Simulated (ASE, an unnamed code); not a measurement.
## Atom list for 1/2<111> screw dislocation dipole in a Li-Ta solid solution (120 atoms)

Bcc Li lattice (a = 3.4589 Å, the value set for the mixture), x, y, z along [11-2], [-110], [111], 4 x 5 x 1 period; two opposite 1/2<111> screw dislocations along z, half a cell apart on one glide plane, laid by the isotropic elastic field summed over images, cell tilted by half the Burgers vector; 30 of 120 Li sites given to Ta at random (lattice constant by Vegard's rule between Li and Ta); not relaxed, displaced by a Gaussian of 0.02 Å.

Geometry: the geometry as built. Computed with the unnamed code: Kohn-Sham DFT, PBE, PAW (set soft_2), plane waves; cutoff 420 eV, k-mesh 1×1×7, methfessel-paxton smearing of 0.15 eV.

Cell vectors (Å):

```
33.890 0.000 0.000
0.000 24.458 -1.498
0.000 0.000 2.995
```

Positions (Å):

```
1 Li 29.686 2.434 0.375
2 Li 32.457 2.463 1.297
3 Li 25.453 24.443 -1.006
4 Li 28.237 0.029 1.419
5 Li 31.060 24.451 0.965
6 Ta 29.632 7.334 0.134
7 Ta 32.479 7.349 1.040
8 Ta 25.441 4.910 0.522
9 Ta 28.260 4.878 1.352
10 Li 31.047 4.886 2.260
11 Li 21.167 2.438 0.582
12 Li 23.988 2.432 1.533
13 Li 26.807 2.450 2.486
14 Ta 16.960 24.454 -0.990
15 Li 19.754 0.034 1.522
16 Li 22.581 0.004 2.547
17 Ta 29.656 12.241 -0.431
18 Ta 32.471 12.206 0.604
19 Li 25.414 9.795 0.696
20 Ta 28.260 9.789 0.993
21 Ta 31.051 9.808 1.874
22 Li 21.175 7.347 0.855
23 Ta 24.028 7.368 1.732
24 Li 26.802 7.309 2.368
25 Ta 16.948 4.909 0.754
26 Li 19.729 4.886 1.746
27 Li 22.598 4.907 2.646
28 Li 12.705 2.449 0.584
29 Li 15.537 2.448 1.601
30 Li 18.365 2.448 2.642
31 Li 8.497 0.004 0.468
32 Li 11.284 0.009 1.500
33 Li 14.114 0.001 2.502
34 Li 29.668 17.112 -0.808
35 Li 32.486 17.133 0.214
36 Li 25.421 14.690 1.895
37 Li 28.237 14.676 0.190
38 Li 31.072 14.692 1.348
39 Li 21.188 12.203 1.369
40 Li 23.973 12.252 -0.486
41 Li 26.829 12.214 1.294
42 Li 16.984 9.746 1.141
43 Li 19.802 9.790 2.082
44 Ta 22.611 9.780 0.038
45 Li 12.684 7.348 0.825
46 Li 15.521 7.348 1.873
47 Li 18.373 7.338 -0.093
48 Ta 8.471 4.909 0.464
49 Ta 11.307 4.894 1.605
50 Li 14.133 4.896 -0.276
51 Li 4.230 2.397 0.386
52 Li 7.104 2.455 1.422
53 Ta 9.882 2.443 2.502
54 Li 33.868 24.448 -1.082
55 Ta 2.829 24.452 -0.050
56 Ta 5.645 0.020 2.455
57 Li 29.698 21.974 -1.001
58 Li 32.496 22.063 0.018
59 Li 25.419 19.562 -1.007
60 Li 28.236 19.580 0.037
61 Ta 31.041 19.573 1.109
62 Li 21.207 17.118 1.745
63 Li 24.017 17.126 -0.123
64 Li 26.828 17.144 1.036
65 Ta 16.983 14.697 1.560
66 Li 19.737 14.687 -0.423
67 Li 22.610 14.696 0.659
68 Li 12.725 12.218 1.437
69 Li 15.506 12.194 -0.682
70 Li 18.339 12.207 0.383
71 Li 8.466 9.756 0.304
72 Li 11.285 9.759 2.000
73 Li 14.133 9.774 0.124
74 Li 4.239 7.370 0.115
75 Li 7.092 7.340 1.245
76 Li 9.934 7.326 -0.423
77 Li 33.876 4.887 0.218
78 Li 2.828 4.905 1.264
79 Li 5.646 4.867 2.281
80 Ta 1.399 2.412 2.351
81 Ta 21.172 22.006 -1.054
82 Li 23.978 21.995 -0.023
83 Li 26.842 22.004 1.023
84 Li 16.919 19.560 -1.166
85 Li 19.714 19.605 -0.145
86 Li 22.573 19.608 0.903
87 Ta 12.717 17.108 1.795
88 Ta 15.502 17.137 -0.282
89 Li 18.360 17.145 0.719
90 Li 8.478 14.680 2.028
91 Li 11.314 14.706 -0.240
92 Li 14.139 14.657 0.576
93 Li 4.207 12.254 -0.414
94 Li 7.088 12.213 0.447
95 Ta 9.886 12.247 0.691
96 Li 0.004 9.783 -0.152
97 Li 2.802 9.785 0.848
98 Ta 5.647 9.793 1.895
99 Li 1.411 7.332 2.057
100 Li 12.724 21.993 -1.035
101 Li 15.574 21.983 -0.079
102 Ta 18.340 22.007 0.967
103 Li 8.473 19.553 -0.989
104 Ta 11.285 19.589 -0.076
105 Li 14.149 19.553 0.920
106 Li 4.253 17.134 -0.799
107 Ta 7.046 17.103 0.087
108 Li 9.869 17.126 0.913
109 Li 0.013 14.694 -0.601
110 Li 2.848 14.670 0.416
111 Li 5.657 14.697 1.272
112 Li 1.410 12.258 1.603
113 Li 4.196 21.973 -1.032
114 Li 7.018 22.004 0.023
115 Li 9.876 22.019 0.969
116 Li 0.000 19.563 -0.878
117 Li 2.834 19.543 0.134
118 Ta 5.667 19.563 1.084
119 Ta 1.398 17.110 1.248
120 Li 1.408 22.003 1.011
```

Predict the forces.

Columns: atom, fx, fy, fz (forces in eV/Å).

```
1 -0.128 0.013 -0.115
2 0.158 -0.100 -0.074
3 -0.036 -0.038 0.004
4 0.018 -0.018 0.016
5 -0.030 0.012 -0.021
6 0.665 0.429 -0.190
7 -1.547 0.937 -0.048
8 0.424 1.334 -0.279
9 -0.670 0.997 0.378
10 0.002 0.171 0.034
11 0.005 0.025 0.006
12 0.048 0.108 0.100
13 -0.006 0.196 -0.046
14 0.548 -1.252 0.148
15 -0.064 -0.263 0.090
16 -0.056 -0.109 -0.127
17 0.998 -1.895 0.038
18 -1.720 -0.941 -0.022
19 -0.226 -0.118 -0.101
20 2.013 0.211 0.095
21 -0.430 0.046 -0.059
22 0.210 0.096 -0.015
23 -0.397 0.239 0.002
24 0.211 0.034 0.090
25 0.112 -0.012 -0.046
26 -0.185 -0.045 0.107
27 0.209 0.061 0.056
28 -0.194 0.073 -0.017
29 0.181 -0.004 0.166
30 -0.139 0.110 -0.193
31 -0.192 0.079 0.155
32 -0.052 0.069 -0.086
33 0.186 -0.066 -0.104
34 0.002 0.256 0.091
35 0.096 0.153 -0.202
36 0.055 0.101 -0.002
37 -0.103 0.059 0.114
38 -0.025 -0.219 0.027
39 0.116 -0.073 0.037
40 0.035 0.017 -0.101
41 0.117 0.114 0.045
42 -0.082 0.016 -0.010
43 0.125 -0.010 -0.095
44 0.497 -1.668 0.097
45 0.040 -0.109 -0.114
46 0.086 -0.178 0.098
47 -0.162 -0.087 -0.118
48 2.247 -1.410 -0.100
49 -2.266 -1.190 0.015
50 0.079 0.023 -0.028
51 -0.122 -0.074 0.083
52 -0.020 -0.029 -0.101
53 0.089 2.393 0.093
54 0.266 0.196 0.027
55 0.628 1.321 -0.243
56 -1.344 -0.228 0.114
57 0.029 0.015 0.146
58 -0.142 -0.310 -0.074
59 -0.061 0.053 -0.006
60 0.182 0.024 -0.102
61 0.159 -0.086 -0.041
62 0.034 -0.016 0.010
63 0.027 -0.006 0.012
64 -0.010 0.038 -0.005
65 -0.939 1.223 -0.122
66 -0.003 0.044 0.128
67 0.028 -0.013 0.012
68 -0.197 0.016 0.102
69 0.234 0.095 0.104
70 -0.084 0.145 -0.070
71 -0.192 0.013 -0.061
72 -0.061 0.350 0.022
73 -0.046 0.032 0.009
74 0.210 0.169 0.071
75 -0.118 0.031 0.041
76 -0.053 -0.233 -0.011
77 0.074 -0.073 -0.013
78 -0.157 -0.209 -0.097
79 0.130 0.041 -0.041
80 0.779 -1.144 0.154
81 -1.448 0.056 0.161
82 -0.086 0.043 0.070
83 0.011 0.023 -0.014
84 0.036 -0.018 0.006
85 0.113 0.201 0.032
86 -0.076 -0.023 -0.109
87 0.680 1.512 -0.297
88 -0.408 -1.479 0.329
89 -0.217 -0.134 -0.041
90 0.041 -0.120 -0.017
91 -0.124 -0.198 0.013
92 0.140 0.208 -0.030
93 0.118 -0.247 0.097
94 -0.306 -0.100 -0.088
95 0.357 -0.132 0.040
96 -0.218 -0.077 -0.074
97 0.238 -0.003 -0.090
98 0.013 0.206 0.002
99 -0.131 -0.012 0.072
100 -0.119 -0.079 -0.116
101 0.139 0.177 0.011
102 0.785 1.444 -0.222
103 -0.121 -0.091 -0.090
104 0.907 -1.345 0.104
105 -0.224 -0.194 0.016
106 -0.034 0.047 0.071
107 -0.775 1.747 -0.042
108 0.179 0.100 0.152
109 0.037 0.000 0.038
110 -0.128 0.202 -0.114
111 0.012 0.116 0.118
112 -0.116 0.005 0.068
113 0.095 0.192 0.097
114 -0.067 -0.045 -0.238
115 0.067 -0.128 0.070
116 -0.143 -0.130 0.189
117 -0.013 -0.187 -0.199
118 0.715 -1.765 0.025
119 -0.080 0.220 0.036
120 0.057 0.058 0.128
```

The cell is under 6 Å thick along one periodic direction, so every atom has periodic images of itself close by, which move with it.

The r.m.s. force component is 0.463 eV/Å; the longest force, 2.65 eV/Å, acts on Ta48.

[Logs are printed without paths, hosts, clocks, repeated set-up lines and the standing remarks that a program may print on its own settings, such as how far it seeks lower states.]

The run (unnamed code, SCF and DOS, PBE, Li3Ta, 120 atoms, k-mesh 1×1×7, cutoff 420 eV) took 5.2 min on 4 threads of Intel Xeon Platinum 8488C (Sapphire Rapids), shared host.

[Hosts, paths, dates, database ids (printed as entryN), source tags and the programs' standing remarks are cut or masked in the printed files.]
